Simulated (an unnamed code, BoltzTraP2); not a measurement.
## SnO2 (invented, CdI2 type): band edges, effective masses and transport

Aim: where do the bands of SnO2 (invented, CdI2 type) have their extrema, how heavy are electrons and holes, and what Seebeck coefficient follows?

Method: DFT LDA, scalar-relativistic, plane waves, PAW, in the unnamed code.

## Step 1: The starting structure

The structure is trigonal, space group P-3m1 (No. 164). Conventional cell: a = 3.323 Å, b = 3.323 Å, c = 5.614 Å, α = 90.00°, β = 90.00°, γ = 120.00°. Nearest to Sn lie 6 O at 2.35 Å. O has 3 Sn at 2.35 Å nearest. Farther neighbours and most contacts between anions are not listed.

## Step 2: A first look on a coarse mesh

A cheap first run: it tells metal from semiconductor and sets the mesh and the occupations of what follows.

The input, input.yaml:

```yaml
crystal:
  lattice:
    - [3.323401, 0.0, 0.0]
    - [-1.6617, 2.878149, 0.0]
    - [0.0, 0.0, 5.61355]
  atoms:
    - { symbol: Sn, position: [0.0, 0.0, 0.0] }
    - { symbol: O, position: [0.333333, 0.666667, 0.241696] }
    - { symbol: O, position: [0.666667, 0.333333, 0.758304] }
kpoints:
  mp_grid: { grid: [6, 6, 4] }
hamiltonian:
  xc: lda
scf:
  occupations: { method: gaussian, width: 0.1 }
output:
  forces: true
  stress: true
  eigenvalues: true
```

Started as:

```console
dft run input.yaml --threads 2 --pin off --max-ram 5120MiB --backend cpu --events-out ev --progress --plain --runs-dir out
```

Numbers of over 12 decimals in the logs are rounded to 6 here.

Output:

```text
Warning: the atoms were moved onto the symmetric positions of the space group found under crystal.symmetry.tolerance 1.0e-5 (fractional; no operation is sought that the atoms, as they stand in a round, miss by more than twice it, and no atom is moved by as much as it), and the run uses the moved positions. Before a round's move an operation carried an atom to 3.32e-6 Å from where it should land, the largest such dist [...]
Engine: dft, aarch64-unknown-linux-gnu
Pseudopotentials: kind: paw
Pseudopotential: Sn, paw, valence charge 14, recommended cutoff 420 eV (normal), Sn.paw
Pseudopotential: O, paw, valence charge 6, recommended cutoff 420 eV (normal), O.paw
Functional definition: SPW92
  exchange = slater_x
  correlation = pw_c
Crystal: 3 atoms, lattice volume = 53.695 Å³
Basis set: ecut = 420 eV, 1051 PW (Γ)
Bands: 17, of which v1, the nominal top of the filled ones, is band 13 counted from 1 (12 counted from 0)
Symmetry: 12 space group operations
Space group: P-3m1 (ITA 164), of the structure as read, at distance tolerance 3.8e-5 Å
k-points: 24 of 144
Non-local potential: Sn, projectors of the file, l = 0: 2, l = 1: 2, l = 2: 2, l = 3: 2
Non-local potential: O, projectors of the file, l = 0: 2, l = 1: 2, l = 2: 1
PAW form: soft (Blöchl's): semilocal exchange-correlation on the pseudo side does not see the compensation charge
PAW frozen core: Sn, regenerated for the run's functional, and the local potential with it (the file was generated under x = pbe(κ = 0.804, μ = 0.219515), c = pbe(β = 0.066725))
PAW frozen core: O, regenerated for the run's functional, and the local potential with it (the file was generated under x = pbe(κ = 0.804, μ = 0.219515), c = pbe(β = 0.066725))
PAW one-centre angular grid: Sn, 590 points (default); XC on 64 Gauss nodes
PAW one-centre angular grid: O, 110 points (default); XC on 64 Gauss nodes
Initial density: superposition of atomic densities (neutral atoms: chi_scale 0, normalization atom), corrected by the library's trained network
Initial wavefunctions: pseudopotential atomic-orbital guess
Functional: x = slater, c = lda
SCF iter   1: F=—  HF=-6987.382209 eV  |F-HF|=—  |Δ(HF+E_count)|=         —  Δρ=1.70e-2  dr2=1.57e-1  ethr=1.77e-3  ⟨swp⟩=5.5  Hψ=2186  notcnv=0
preconditioner: auto → none  [insulator: Δε(μ)=1.222 eV  Ē_g=17.065 eV  σ=0.100 eV  W_gap=1.00  n_scr=10 (ndim 8)  ℏωp=25.8 eV  f_vac=0.202  D(μ)=0.00/eV (n_scr^D=0)  ε∞_Penn≈3.3]
SCF iter   2: F=—  HF=-6987.375596 eV  |F-HF|=—  |Δ(HF+E_count)|=   6.61e-3  Δρ=1.55e-2  dr2=1.34e-1  ethr=6.05e-4  ⟨swp⟩=2.0  Hψ=876  notcnv=0
SCF iter   3: F=—  HF=-6987.344680 eV  |F-HF|=—  |Δ(HF+E_count)|=   3.09e-2  Δρ=2.52e-3  dr2=2.32e-3  ethr=5.17e-4  ⟨swp⟩=2.0  Hψ=600  notcnv=0
SCF iter   4: F=—  HF=-6987.344096 eV  |F-HF|=—  |Δ(HF+E_count)|=   5.84e-4  Δρ=4.32e-4  dr2=5.84e-5  ethr=8.92e-6  ⟨swp⟩=2.6  Hψ=934  notcnv=0
SCF iter   5: F=—  HF=-6987.344086 eV  |F-HF|=—  |Δ(HF+E_count)|=   1.05e-5  Δρ=8.81e-5  dr2=2.49e-6  ethr=2.24e-7  ⟨swp⟩=3.0  Hψ=772  notcnv=0
SCF iter   6: F=—  HF=-6987.344086 eV  |F-HF|=—  |Δ(HF+E_count)|=   3.94e-7  Δρ=2.36e-5  dr2=1.45e-7  ethr=9.58e-9  ⟨swp⟩=2.4  Hψ=608  notcnv=0
SCF iter   7: F=-6987.344086 eV  HF=-6987.344086 eV  |F-HF|=1.69e-9  |Δ(HF+E_count)|=   6.81e-8  Δρ=3.02e-6  dr2=2.10e-9  ethr=3.85e-10  ⟨swp⟩=5.0  Hψ=1704  notcnv=0
SCF 1 converged in 7 iterations: F = -6987.344086 eV  dr2 = 2.10e-9
  greatest PAW one-centre occupation: 0.995 electrons in one spin orbital (limit 2), on the Sn atom at site 0 (counted from 0), in its partial waves of l = 2
SCF converged after 7 iterations
Free energy (F): -6987.344086 eV
Harris-Foulkes:  -6987.344086 eV  (|F-HF|=1.69e-9)
Internal energy: -6987.344086 eV  (E = F + TS)
E sigma→0 (E₀):  -6987.344086 eV
Fermi energy:    3.559233 eV
--- Per-component energies (eV) ---
  E_band       = -203.563300
  E_kinetic    = 521.410385
  E_local      = -2117.258615  (includes V_loc(G=0)·N_el)
  E_nonlocal   = 72.658404
  E_hartree    = 1015.659132
  E_xc         = -516.980226
  E_vxc        = -276.590496  (∫ρ·V_xc dr)
  E_paw        = -4292.437534  (= ΣΔE_a)
  E_vpaw       = -435.103906  (= ΣTr[D̂ρ^β])
  E_aug_tail   = 0.004632  (compensation charges beyond the density's cutoff)
  E_ewald      = -1671.019006
  E_core_change = 0.618741  (= ΣΔE_core)
  E_smearing   = -0.000000  (= −TS)
  E_closure    = -0.000000  (closes the sum)
  Σ components = -6987.344086   (vs F -6987.344086, Δ=0.00e0)
--- Forces (eV/Å), atoms counted from 1 ---
  atom   1  Sn    -0.00000000     0.00000000     0.00000000
  atom   2  O      0.00000000     0.00000000    -3.94837609
  atom   3  O     -0.00000000    -0.00000000     3.94837609
  max |Σ_I F_I| component: 9.25e-18 eV/Å
--- Stress (GPa, compression-positive) ---
      -20.945382      -0.000000       0.000000
        0.000000     -20.945382       0.000000
        0.000000       0.000000     -33.221743
  P = ⅓ Tr σ = -25.0375 GPa (-250.375 kbar)
--- Band table (eV; the first three rows and the last of 24) ---
  k-point 0: bands = [... 9 lower, 2.6224, 2.8221, 2.8221, 2.8302, 4.2087, 7.9797, 12.7738, 12.7738]
  k-point 1: bands = [... 9 lower, 2.6046, 2.6046, 2.8411, 2.8411, 4.6854, 7.8026, 12.7588, 12.7588]
  k-point 2: bands = [... 9 lower, 2.5896, 2.5896, 2.8584, 2.8584, 5.0822, 7.5977, 12.7439, 12.7439]
  k-point 23: bands = [... 9 lower, 0.2723, 0.9300, 2.7543, 2.7543, 6.3454, 9.2019, 9.2019, 11.7794]
```

It took 0.64 s on 2 threads of Arm Neoverse V2, shared host; peak memory 0.28 GiB; 1.1 s of CPU time.

A gap read on the k-mesh alone can miss the band edges.

This step gave:

```yaml
free_energy: -6987.3441 eV
pressure: -25.04 GPa
energy_per_atom: -2329.1147 eV
volume_per_atom: 17.90 Å³
vbm_k: 0.1667, 0.1667, 0
cbm_k: 0, 0, 0
gap_on_the_ground_state_mesh: 1.313 eV
direct_gap_on_the_ground_state_mesh: 1.379 eV
```

Force by atom:

| atom | x (eV/Å) | y (eV/Å) | z (eV/Å) | size |
| --- | --- | --- | --- | --- |
| Sn1 | 0.00 | 0.00 | 0.00 | 0.00 |
| O2 | 0.00 | 0.00 | -3.95 | 3.95 |
| O3 | 0.00 | 0.00 | 3.95 | 3.95 |

The cell starts stretched (-25.0 GPa), and the mesh shows a gap of 1.31 eV.

## Step 3: Rough relaxation

The start is far from rest, so a rough relaxation on the coarse mesh comes first.

Changes to input.yaml since step 2:

```diff
@@ -10,3 +10,3 @@
 kpoints:
-  mp_grid: { grid: [6, 6, 4] }
+  mp_grid: { grid: [9, 9, 4] }
 hamiltonian:
@@ -19 +19,6 @@
   eigenvalues: true
+relax:
+  adjacent_minimum: "off"
+  f_tol: 0.05
+  max_steps: 80
+  cell: { stress_tol: 0.5 }
```

Output:

```text
[...]
Crystal: 3 atoms, lattice volume = 53.695 Å³
Basis set: ecut = 420 eV, 1051 PW (Γ)
Bands: 17, of which v1, the nominal top of the filled ones, is band 13 counted from 1 (12 counted from 0)
Symmetry: 12 space group operations
[...]
k-points: 43 of 324
[...]
SCF iter   1: F=—  HF=-6987.383289 eV  |F-HF|=—  |Δ(HF+E_count)|=         —  Δρ=1.71e-2  dr2=1.58e-1  ethr=1.77e-3  ⟨swp⟩=5.6  Hψ=3914  notcnv=0
[...]
SCF iter   7: F=-6987.345036 eV  HF=-6987.345036 eV  |F-HF|=2.14e-9  |Δ(HF+E_count)|=   6.99e-8  Δρ=3.29e-6  dr2=2.63e-9  ethr=3.85e-10  ⟨swp⟩=5.0  Hψ=3040  notcnv=0
SCF 1 converged in 7 iterations: F = -6987.345036 eV  dr2 = 2.63e-9
[...]
relax step   1: F+E_penalty+E_count = -6987.34503587 eV  Δ(F+E_penalty+E_count) = +0.000e0 eV  max|allowed force component| = 3.948e0 eV/Å  Δτ_max = 0.0000 Å  P = -25.037 GPa  Ω = 53.695 Å³  (7 SCF iters, dr2 threshold 1.00e-7 eV, accepted)
Crystal: 3 atoms, lattice volume = 49.732 Å³
Basis set: ecut = 420 eV, 991 PW (Γ)
[...]
iter 1 solved again at ethr=1.78e-3 eV; its pass at ethr=3.10e-3 eV (dr2=4.63e-1 eV) is discarded
[...]
SCF iter   6: F=-6989.078231 eV  HF=-6989.078231 eV  |F-HF|=4.74e-8  |Δ(HF+E_count)|=   4.22e-6  Δρ=2.30e-5  dr2=1.48e-7  ethr=1.15e-9  ⟨swp⟩=4.7  Hψ=3945  notcnv=0
SCF 2 converged in 6 iterations: F = -6989.078231 eV  dr2 = 1.48e-7
[...]
relax step   2: F+E_penalty+E_count = -6989.07823093 eV  Δ(F+E_penalty+E_count) = -1.733e0 eV  max|allowed force component| = 1.980e0 eV/Å  Δτ_max = 0.1949 Å  P = -15.459 GPa  Ω = 49.732 Å³  energy of the carried Pulay correction = +1.742e-2 eV  (6 SCF iters, dr2 threshold 3.00e-7 eV, accepted)
Crystal: 3 atoms, lattice volume = 44.463 Å³
Basis set: ecut = 420 eV, 893 PW (Γ)
[...]
SCF iter   6: F=-6989.372983 eV  HF=-6989.372983 eV  |F-HF|=1.48e-9  |Δ(HF+E_count)|=   1.52e-6  Δρ=1.96e-5  dr2=3.90e-8  ethr=1.15e-9  ⟨swp⟩=7.7  Hψ=3766  notcnv=0
SCF 3 converged in 6 iterations: F = -6989.372983 eV  dr2 = 3.90e-8
[...]
relax step   3: F+E_penalty+E_count = -6989.37298316 eV  Δ(F+E_penalty+E_count) = -2.948e-1 eV  max|allowed force component| = 1.173e0 eV/Å  Δτ_max = 0.1576 Å  P = +13.490 GPa  Ω = 44.463 Å³  energy of the carried Pulay correction = +4.277e-2 eV  (6 SCF iters, dr2 threshold 3.00e-7 eV, accepted)
[... from here on, the SCF cycles and remarks between the steps are left out ...]
relax step   4: F+E_penalty+E_count = -6989.50014999 eV  Δ(F+E_penalty+E_count) = -1.272e-1 eV  max|allowed force component| = 2.059e-1 eV/Å  Δτ_max = 0.0412 Å  P = -2.072 GPa  Ω = 47.177 Å³  energy of the carried Pulay correction = +2.938e-2 eV  (6 SCF iters, dr2 threshold 3.00e-7 eV, accepted)
relax step   5: F+E_penalty+E_count = -6989.50709135 eV  Δ(F+E_penalty+E_count) = -6.941e-3 eV  max|allowed force component| = 2.482e-3 eV/Å  Δτ_max = 0.0058 Å  P = -0.069 GPa  Ω = 46.679 Å³  energy of the carried Pulay correction = +3.178e-2 eV  (5 SCF iters, dr2 threshold 3.00e-7 eV, accepted)
relax step   6: F+E_penalty+E_count = -6989.48661840 eV  Δ(F+E_penalty+E_count) = +2.047e-2 eV  max|allowed force component| = 1.258e-3 eV/Å  Δτ_max = 0.0000 Å  P = -0.607 GPa  Ω = 46.679 Å³  stress off target by 8.51e-1 GPa  SCF on the basis re-selected at this cell (its energy is not comparable with the rows above)  (6 SCF iters)
relax step   7: F+E_penalty+E_count = -6989.48902847 eV  Δ(F+E_penalty+E_count) = -2.410e-3 eV  max|allowed force component| = 1.565e-2 eV/Å  Δτ_max = 0.0039 Å  P = -0.383 GPa  Ω = 46.444 Å³  energy of the carried Pulay correction = +1.335e-3 eV  (4 SCF iters, dr2 threshold 3.00e-7 eV, accepted)
relax step   8: F+E_penalty+E_count = -6989.51284843 eV  Δ(F+E_penalty+E_count) = -2.382e-2 eV  max|allowed force component| = 1.053e-1 eV/Å  Δτ_max = 0.0559 Å  P = +0.956 GPa  Ω = 43.784 Å³  energy of the carried Pulay correction = +1.564e-2 eV  (6 SCF iters, dr2 threshold 3.00e-7 eV, accepted)
relax step   9: F+E_penalty+E_count = -6989.53171373 eV  Δ(F+E_penalty+E_count) = -1.887e-2 eV  max|allowed force component| = 1.686e-1 eV/Å  Δτ_max = 0.0571 Å  P = +1.426 GPa  Ω = 41.458 Å³  energy of the carried Pulay correction = +2.687e-2 eV  (6 SCF iters, dr2 threshold 3.00e-7 eV, accepted)
relax step  10: F+E_penalty+E_count = -6989.54472952 eV  Δ(F+E_penalty+E_count) = -1.302e-2 eV  max|allowed force component| = 1.110e-1 eV/Å  Δτ_max = 0.0737 Å  P = +1.617 GPa  Ω = 39.062 Å³  energy of the carried Pulay correction = +3.714e-2 eV  (6 SCF iters, dr2 threshold 3.00e-7 eV, accepted)
relax step  11: F+E_penalty+E_count = -6989.54130406 eV  Δ(F+E_penalty+E_count) = +3.425e-3 eV  max|allowed force component| = 4.010e-2 eV/Å  Δτ_max = 0.0255 Å  P = -0.248 GPa  Ω = 40.390 Å³  energy of the carried Pulay correction = +3.164e-2 eV  (5 SCF iters, dr2 threshold 3.00e-7 eV, accepted)
relax step  12: F+E_penalty+E_count = -6989.52576190 eV  Δ(F+E_penalty+E_count) = +1.554e-2 eV  max|allowed force component| = 3.943e-2 eV/Å  Δτ_max = 0.0000 Å  P = -0.464 GPa  Ω = 40.390 Å³  stress off target by 1.02e0 GPa  SCF on the basis re-selected at this cell (its energy is not comparable with the rows above)  (6 SCF iters)
relax step  13: F+E_penalty+E_count = -6989.53522577 eV  Δ(F+E_penalty+E_count) = -9.464e-3 eV  max|allowed force component| = 1.804e-3 eV/Å  Δτ_max = 0.0298 Å  P = +0.113 GPa  Ω = 39.266 Å³  energy of the carried Pulay correction = +7.182e-3 eV  (5 SCF iters, dr2 threshold 3.00e-7 eV, accepted)
[...]
SCF iter   5: F=-6989.529417 eV  HF=-6989.529417 eV  |F-HF|=5.64e-11  |Δ(HF+E_count)|=   1.00e-9  Δρ=1.59e-6  dr2=2.41e-10  ethr=1.15e-11  ⟨swp⟩=4.6  Hψ=2504  notcnv=0
SCF 14 converged in 5 iterations: F = -6989.529417 eV  dr2 = 2.41e-10
relax step  14: F+E_penalty+E_count = -6989.52941674 eV  Δ(F+E_penalty+E_count) = +5.809e-3 eV  max|allowed force component| = 2.885e-3 eV/Å  Δτ_max = 0.0000 Å  P = +0.004 GPa  Ω = 39.266 Å³  stress off target by 1.20e-1 GPa  SCF on the basis re-selected at this cell (its energy is not comparable with the rows above)  (5 SCF iters)
[...]
SCF converged after 5 iterations
Free energy (F): -6989.529417 eV
[...]
Internal energy: -6989.529417 eV  (E = F + TS)
E sigma→0 (E₀):  -6989.529417 eV
Fermi energy:    8.199918 eV
[...]
--- Forces (eV/Å), atoms counted from 1 ---
  atom   1  Sn     0.00000000    -0.00000000     0.00000000
  atom   2  O     -0.00000000    -0.00000000     0.00288485
  atom   3  O      0.00000000     0.00000000    -0.00288485
  max |Σ_I F_I| component: 3.70e-17 eV/Å
--- Stress (GPa, compression-positive) ---
        0.065499      -0.000000       0.000000
       -0.000000       0.065499      -0.000000
        0.000000      -0.000000      -0.119673
  P = ⅓ Tr σ = 0.0038 GPa (0.038 kbar)
--- Band table (eV; the first three rows and the last of 43) ---
  k-point 0: bands = [... 9 lower, 5.7605, 6.2164, 6.2164, 7.1239, 9.1864, 13.0514, 18.5498, 18.5498]
  k-point 1: bands = [... 9 lower, 5.7240, 6.2676, 6.2676, 6.2743, 10.0620, 12.9800, 18.5104, 18.5104]
  k-point 2: bands = [... 9 lower, 5.6922, 5.6922, 6.3124, 6.3124, 10.8066, 12.7977, 18.4729, 18.4729]
  k-point 42: bands = [... 9 lower, 3.0528, 3.9972, 7.1512, 7.1512, 13.6708, 16.0878, 17.6959, 17.6959]
--- Relaxed structure (11 steps of the walk, 11 accepted, 3 SCFs on fresh bases) ---
  F+E_penalty+E_count = -6989.52941674 eV   max|allowed force component| = 2.885e-3 eV/Å   (the final SCF, on the basis selected at the relaxed cell)
  cell:  # Å, volume = 39.2662 Å³
    - [3.175014, -2.7578610849382685e-7, 3.68847061929736e-17]
    - [-1.587507, 2.749643, 4.010883268589131e-18]
    - [6.230189496162099e-17, 4.379284541845978e-17, 4.497771]
  atoms:
    - { symbol: Sn, position: [0, 0, 0] }
    - { symbol: O, position: [0.333333, 0.666667, 0.219911] }
    - { symbol: O, position: [0.666667, 0.333333, 0.780089] }
```

Run time: 13 s. Hardware: 2 threads; peak memory 0.34 GiB; 24 s of CPU time.

Relaxation path:

| step | energy less that of the first step (eV) | largest force component (eV/Å) | pressure (GPa) | volume (Å³) |
| --- | --- | --- | --- | --- |
| 1 | 0.0000 | 3.9476 | -25.04 | 53.69 |
| 2 | -1.7332 | 1.9797 | -15.46 | 49.73 |
| 3 | -2.0279 | 1.1732 | 13.49 | 44.46 |
| 4 | -2.1551 | 0.2059 | -2.07 | 47.18 |
| 5 | -2.1621 | 0.0025 | -0.07 | 46.68 |
| 6* | -2.1416 | 0.0013 | -0.61 | 46.68 |
| 7 | -2.1440 | 0.0157 | -0.38 | 46.44 |
| 8 | -2.1678 | 0.1053 | 0.96 | 43.78 |
| 9 | -2.1867 | 0.1686 | 1.43 | 41.46 |
| 10 | -2.1997 | 0.1110 | 1.62 | 39.06 |
| 11 | -2.1963 | 0.0401 | -0.25 | 40.39 |
| 12* | -2.1807 | 0.0394 | -0.46 | 40.39 |
| 13 | -2.1902 | 0.0018 | 0.11 | 39.27 |
| 14* | -2.1844 | 0.0029 | 0.00 | 39.27 |

Relaxation steps marked * repeat the geometry before them on a plane-wave basis chosen anew for their cell, so energy and pressure can jump there.

Forces are held to the 12 operations that the run works with; a distortion that breaks them can't arise in this run.

| cell as run | before | after | change |
| --- | --- | --- | --- |
| a (Å) | 3.323 | 3.175 | -4.5 % |
| b (Å) | 3.323 | 3.175 | -4.5 % |
| c (Å) | 5.614 | 4.498 | -19.9 % |
| volume (Å³/atom) | 17.90 | 13.09 | -26.9 % |

The atoms that moved most (Å, as changes of fractional coordinates times the final cell):

| atom | dx | dy | dz | length |
| --- | --- | --- | --- | --- |
| O2 | 0.000 | 0.000 | -0.098 | 0.098 |
| O3 | 0.000 | 0.000 | 0.098 | 0.098 |

Final coordinates:

```
Sn O
1.0
     3.17501    0.00000    0.00000
    -1.58751    2.74964    0.00000
     0.00000    0.00000    4.49777
Sn O
1 2
Direct
  0.00000 0.00000 0.00000
  0.33333 0.66667 0.21991
  0.66667 0.33333 0.78009
```

Numbers from this step:

```
free energy                         : -6989.5294 eV
pressure                            : 0.003775 GPa
energy per atom                     : -2329.8431 eV
volume per atom                     : 13.09 Å³
VBM k                               : 0.1111, 0.1111, 0
gap on the ground-state mesh        : 1.982 eV
direct gap on the ground-state mesh : 2.063 eV
```

The relaxation ends with a largest force component of 0.0029 eV/Å and a pressure of 0.00 GPa.

## Step 4: Relaxation

Gaps and masses hang on the geometry, which is therefore relaxed at this level first.

The input, input.yaml:

```yaml
crystal:
  lattice:
    - [3.175014432, -2.758e-07, 0.0]
    - [-1.5875069772, 2.7496432934, 0.0]
    - [0.0, 0.0, 4.4977706266]
  atoms:
    - { symbol: Sn, position: [0.0, 0.0, 0.0] }
    - { symbol: O, position: [0.3333333333, 0.6666666667, 0.2199105973] }
    - { symbol: O, position: [0.6666666667, 0.3333333333, 0.7800894027] }
kpoints:
  mp_grid: { grid: [12, 12, 6] }
hamiltonian:
  xc: lda
scf:
  occupations: { method: gaussian, width: 0.02 }
output:
  forces: true
  stress: true
  eigenvalues: true
relax:
  adjacent_minimum: "off"
  f_tol: 0.005
  max_steps: 80
  cell: { stress_tol: 0.05 }
```

Output:

```text
[...]
Crystal: 3 atoms, lattice volume = 39.266 Å³
Basis set: ecut = 420 eV, 759 PW (Γ)
Bands: 17, of which v1, the nominal top of the filled ones, is band 13 counted from 1 (12 counted from 0)
Symmetry: 12 space group operations
[...]
k-points: 100 of 864
[...]
--- Relaxed structure (3 steps of the walk, 3 accepted, 2 SCFs on fresh bases) ---
[...]
cell:  # Å, volume = 39.1119 Å³
    - [3.176007, -2.758574888591642e-7, -4.314622753487658e-19]
    - [-1.588003, 2.750503, -4.314622753487681e-19]
    - [-6.11215691158991e-19, -1.0586564191180514e-18, 4.477293]
  atoms:
    - { symbol: Sn, position: [0, 0, 0] }
    - { symbol: O, position: [0.333333, 0.666667, 0.220795] }
    - { symbol: O, position: [0.666667, 0.333333, 0.779205] }
[key lines of the parts left out:]
SCF converged after 5 iterations
Free energy (F): -6989.529564 eV
Fermi energy:    8.259534 eV
P = ⅓ Tr σ = -0.0169 GPa (-0.169 kbar)
```

Elapsed: 7.5 s, on 2 threads; peak memory 0.35 GiB; 14 s of CPU time.

The steps of the relaxation:

| step | energy less that of the first step (eV) | largest force component (eV/Å) | pressure (GPa) | volume (Å³) |
| --- | --- | --- | --- | --- |
| 1 | 0.0000 | 0.0034 | 0.01 | 39.27 |
| 2 | -0.0007 | 0.0002 | 0.01 | 39.17 |
| 3* | -0.0001 | 0.0001 | -0.01 | 39.17 |
| 4 | -0.0005 | 0.0007 | 0.00 | 39.11 |
| 5* | -0.0001 | 0.0009 | -0.02 | 39.11 |

Relaxation steps marked * repeat the geometry before them on a plane-wave basis chosen anew for their cell, so energy and pressure can jump there.

The run keeps the 12 symmetry operations that it works with, so distortions that break them were not tested.

| conventional cell, symmetrised | before | after | change |
| --- | --- | --- | --- |
| a (Å) | 3.175 | 3.176 | +0.0 % |
| b (Å) | 3.175 | 3.176 | +0.0 % |
| c (Å) | 4.498 | 4.477 | -0.5 % |
| volume (Å³/atom) | 13.09 | 13.04 | -0.4 % |

The relaxed structure:

```cif
data_structure
_symmetry_space_group_name_H-M 'P 1'
_symmetry_Int_Tables_number 1
_cell_length_a 3.1760
_cell_length_b 3.1760
_cell_length_c 4.4773
_cell_angle_alpha 90.000
_cell_angle_beta 90.000
_cell_angle_gamma 120.000
_cell_volume 39.11
loop_
_atom_site_label
_atom_site_type_symbol
_atom_site_fract_x
_atom_site_fract_y
_atom_site_fract_z
_atom_site_occupancy
Sn1 Sn 0.00000 0.00000 0.00000 1
O2 O 0.33333 0.66667 0.22080 1
O3 O 0.66667 0.33333 0.77920 1
```

Numbers from this step:

| Property | Result |
| --- | --- |
| free energy | -6989.5296 eV |
| pressure | -0.01693 GPa |
| energy per atom | -2329.8432 eV |
| volume per atom | 13.04 Å³ |
| VBM k | 0, 0.1667, 0 |
| gap on the ground-state mesh | 1.956 eV |
| direct gap on the ground-state mesh | 2.032 eV |

The cell shrank by 0.4 % in volume.

(Part 1 of 3 ends here.)

[Launcher and loader lines and one remark on files are left out of these logs.]

[Logs are printed without paths, hosts, clocks, repeated set-up lines and the standing remarks that a program may print on its own settings, such as how far it seeks lower states.]

[Hosts, paths, dates, database ids (printed as entryN), source tags and the programs' standing remarks are cut or masked in the printed files.]
